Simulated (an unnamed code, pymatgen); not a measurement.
# Be3Ga: calculated diffraction lines

```cif
data_sample
_cell_length_a 3.44566
_cell_length_b 3.44566
_cell_length_c 3.44566
_cell_angle_alpha 90.0000
_cell_angle_beta 90.0000
_cell_angle_gamma 90.0000
_space_group_name_H-M_alt 'Pm-3m'
_space_group_IT_number 221
loop_
_space_group_symop_operation_xyz
  'x,y,z'
  '-x,-y,-z'
  '-y,x,z'
  'y,-x,-z'
  '-x,-y,z'
  'x,y,-z'
  'y,-x,z'
  '-y,x,-z'
  'x,-y,-z'
  '-x,y,z'
  '-y,-x,-z'
  'y,x,z'
  '-x,y,-z'
  'x,-y,z'
  'y,x,-z'
  '-y,-x,z'
  'z,x,y'
  '-z,-x,-y'
  'z,-y,x'
  '-z,y,-x'
  'z,-x,-y'
  '-z,x,y'
  'z,y,-x'
  '-z,-y,x'
  '-z,x,-y'
  'z,-x,y'
  '-z,-y,-x'
  'z,y,x'
  '-z,-x,y'
  'z,x,-y'
  '-z,y,x'
  'z,-y,-x'
  'y,z,x'
  '-y,-z,-x'
  'x,z,-y'
  '-x,-z,y'
  '-y,z,-x'
  'y,-z,x'
  '-x,z,y'
  'x,-z,-y'
  '-y,-z,x'
  'y,z,-x'
  '-x,-z,-y'
  'x,z,y'
  'y,-z,-x'
  '-y,z,x'
  'x,-z,y'
  '-x,z,-y'
loop_
_atom_site_label
_atom_site_type_symbol
_atom_site_fract_x
_atom_site_fract_y
_atom_site_fract_z
_atom_site_occupancy
  Ga1 Ga 0.000000 0.000000 0.000000 1
  Be1 Be 0.500000 0.500000 0.000000 1
```

The structure is made up (other elements in a known structure type) and was relaxed with DFT (PBEsol) in that symmetry; it need not be stable.

Predict the lines for X-rays of λ = 0.5 Å, 0° to 45° (lines of intensity 1 or more), with no thermal factor.

| 2θ (°) | d (Å) | I | hkl |
| --- | --- | --- | --- |
| 8.322 | 3.4457 | 100.0 | 100 |
| 11.779 | 2.4364 | 85.6 | 110 |
| 14.439 | 1.9894 | 59.6 | 111 |
| 16.687 | 1.7228 | 29.4 | 200 |
| 18.674 | 1.5409 | 46.8 | 210 |
| 20.474 | 1.4067 | 35.0 | 211 |
| 23.684 | 1.2182 | 20.2 | 220 |
| 25.144 | 1.1486 | 21.9 | 221, 300 |
| 26.528 | 1.0896 | 14.4 | 310 |
| 27.848 | 1.0389 | 22.9 | 311 |
| 29.113 | 0.9947 | 6.5 | 222 |
| 30.330 | 0.9557 | 8.6 | 320 |
| 31.504 | 0.9209 | 14.7 | 321 |
| 33.742 | 0.8614 | 2.7 | 400 |
| 34.813 | 0.8357 | 9.6 | 410, 322 |
| 35.856 | 0.8121 | 6.4 | 411, 330 |
| 36.874 | 0.7905 | 7.3 | 331 |
| 37.868 | 0.7705 | 6.5 | 420 |
| 38.840 | 0.7519 | 6.0 | 421 |
| 39.792 | 0.7346 | 2.7 | 332 |
| 41.642 | 0.7033 | 4.4 | 422 |
| 42.541 | 0.6891 | 2.5 | 430, 500 |
| 43.426 | 0.6757 | 5.6 | 431, 510 |
| 44.297 | 0.6631 | 4.5 | 511, 333 |

The strongest lines are 100 at 8.32°, 110 at 11.78° and 111 at 14.44°. These are simulated lines (pymatgen; kinematic powder X-ray diffraction, neutral independent atoms without anomalous dispersion, Lorentz-polarisation factor of an unpolarised beam without monochromator).

Intensity goes as |F|² × multiplicity × Lorentz-polarisation factor, with F = Σ f exp(−B s²) × Σ exp 2πi(hx + ky + lz) over the elements, s = sin θ/λ (f in electrons):

| hkl | s (Å⁻¹) | Ga: f·T × phase sum | Be: f·T × phase sum | abs F | m | LP | I |
| --- | --- | --- | --- | --- | --- | --- | --- |
| 100 | 0.145 | 26.98 × (1.00) | 2.52 × (-1.00) | 24.5 | 6 | 376.9 | 100.0 |
| 211 | 0.355 | 19.68 × (1.00) | 1.60 × (-1.00) | 18.1 | 24 | 60.4 | 35.0 |
| 321 | 0.543 | 14.31 × (1.00) | 1.27 × (-1.00) | 13.0 | 48 | 24.3 | 14.7 |

For 100, |F| is 71 % of what all atoms in phase would give; for 321 it is 72 %.

Predict the lines for neutrons of λ = 1 Å, 0° to 80° (all lines), with no thermal factor.

| 2θ (°) | d (Å) | I | hkl |
| --- | --- | --- | --- |
| 16.687 | 3.4457 | 0.1 | 100 |
| 23.684 | 2.4364 | 0.1 | 110 |
| 29.113 | 1.9894 | 100.0 | 111 |
| 33.742 | 1.7228 | 56.9 | 200 |
| 37.868 | 1.5409 | 0.0 | 210 |
| 41.642 | 1.4067 | 0.0 | 211 |
| 48.464 | 1.2182 | 59.7 | 220 |
| 51.613 | 1.1486 | 0.0 | 221, 300 |
| 54.630 | 1.0896 | 0.0 | 310 |
| 57.538 | 1.0389 | 90.3 | 311 |
| 60.354 | 0.9947 | 28.0 | 222 |
| 63.095 | 0.9557 | 0.0 | 320 |
| 65.770 | 0.9209 | 0.0 | 321 |
| 70.963 | 0.8614 | 16.7 | 400 |
| 73.497 | 0.8357 | 0.0 | 410, 322 |
| 75.998 | 0.8121 | 0.0 | 411, 330 |
| 78.473 | 0.7905 | 59.2 | 331 |

The strongest lines are 111 at 29.11°, 311 at 57.54° and 220 at 48.46°. These are simulated lines (pymatgen; kinematic powder neutron diffraction, constant wavelength, bound coherent scattering lengths of natural elements, Lorentz factor 1/(sin² θ cos θ), nuclear scattering alone).

Intensity goes as |F|² × multiplicity × Lorentz factor, with F = Σ b exp(−B s²) × Σ exp 2πi(hx + ky + lz) over the elements, s = sin θ/λ (b in fm):

| hkl | s (Å⁻¹) | Ga: b·T × phase sum | Be: b·T × phase sum | abs F | m | L | I |
| --- | --- | --- | --- | --- | --- | --- | --- |
| 111 | 0.251 | 7.29 × (1.00) | 7.79 × (3.00) | 30.7 | 8 | 16.4 | 100.0 |
| 331 | 0.633 | 7.29 × (1.00) | 7.79 × (3.00) | 30.7 | 24 | 3.2 | 59.2 |
| 310 | 0.459 | 7.29 × (1.00) | 7.79 × (-1.00) | 0.5 | 24 | 5.3 | 0.0 |

For 111, |F| is 100 % of what all atoms in phase would give; for 310 it is 2 %.

Scattering powers: Ga Z = 31, b = 7.288 fm and Be Z = 4, b = 7.79 fm.

Wall times of the underlying runs (Be3Ga), all on 4 threads of Arm Neoverse V1, shared host:

| program | run | level | atoms | k-mesh | cutoff | wall time |
| --- | --- | --- | --- | --- | --- | --- |
| pymatgen | X-ray powder pattern | – | – | – | – | 1.6 s |
| pymatgen | neutron powder pattern | – | – | – | – | 1.5 s |
| unnamed code | cell relaxation | PBEsol | 4 | 7×7×7 | 420 eV | 2 s |

[Logs are printed without paths, hosts, clocks, repeated set-up lines and the standing remarks that a program may print on its own settings, such as how far it seeks lower states.]

[A formula made up here can match a known compound.]
